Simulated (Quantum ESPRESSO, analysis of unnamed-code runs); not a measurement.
Records of electronic-structure calculations.

### In_Li in LiF (Fm-3m): configuration coordinates (+1/0) (Quantum ESPRESSO)

The cell holds 64 atoms: 31 Li, 32 F and 1 In. Its edges and angles: a = 8.130 Å, b = 8.130 Å, c = 8.130 Å, α = 90.0°, β = 90.0°, γ = 90.0°. It derives from LiF. Nearest the centre at fractional (0.500, 0.500, 0.500): In57 at 0.01 Å, F63 at 2.33 Å, F46 at 2.33 Å, F61 at 2.33 Å, F62 at 2.34 Å, F53 at 2.34 Å, F31 at 2.34 Å, Li34 at 2.99 Å.

| Item | Value |
| --- | --- |
| method | Quantum ESPRESSO plane-wave DFT, PBE, GBRV 1.5 PBE potentials; relaxation of all atoms of a defect supercell at fixed charge in a uniform background (and 2 further levels or steps) |
| program | Quantum ESPRESSO 7.5 and analysis of the unnamed code runs 0.2.0 |
| settings of one run | cutoff 612.256 eV, 173 bands, valence F: 7.0, Li: 3.0, In: 13.0 e, potential kinds F: us, Li: us, In: us |
| cost | 12 runs, 18 min in all on 4 MPI ranks of Arm Neoverse V1, shared host (the runs of this entry) |
| notes | These are differences at fixed charge from uncorrected cell energies; ions beyond the cell can’t answer, so in an ionic host they are too small. No level is placed here, since that needs the host’s edges and a correction. Limits: one start from small random displacements, which can miss a deeper distorted minimum; one cell of 64 atoms at the zone centre, images 8.1 Å apart; that one point can miss the host’s band edges, so a level near an edge may be bound by the sampling alone; PBE makes the gap too small and tends to spread out bound carriers. |
| ΔQ | 1.46 amu½ Å |
| relaxation energy of charge plus 1 | 0.87 eV |
| relaxation energy of charge 0 | 0.91 eV |
| Huang–Rhys factor of charge 0 | 15.4 |

The change of charge moves the atoms by ΔQ = 1.46 amu½ Å, and the cell's lattice takes up 0.87 eV (charge +1) and 0.91 eV (charge 0). From the minimum of charge 0 to that of charge +1 the largest moves are 0.11 to 0.13 Å, by 6 F atoms, 2.3 Å from the defect's centre.

[Hosts, paths, dates, database ids (printed as entryN), source tags and the programs' standing remarks are cut or masked in the printed files.]
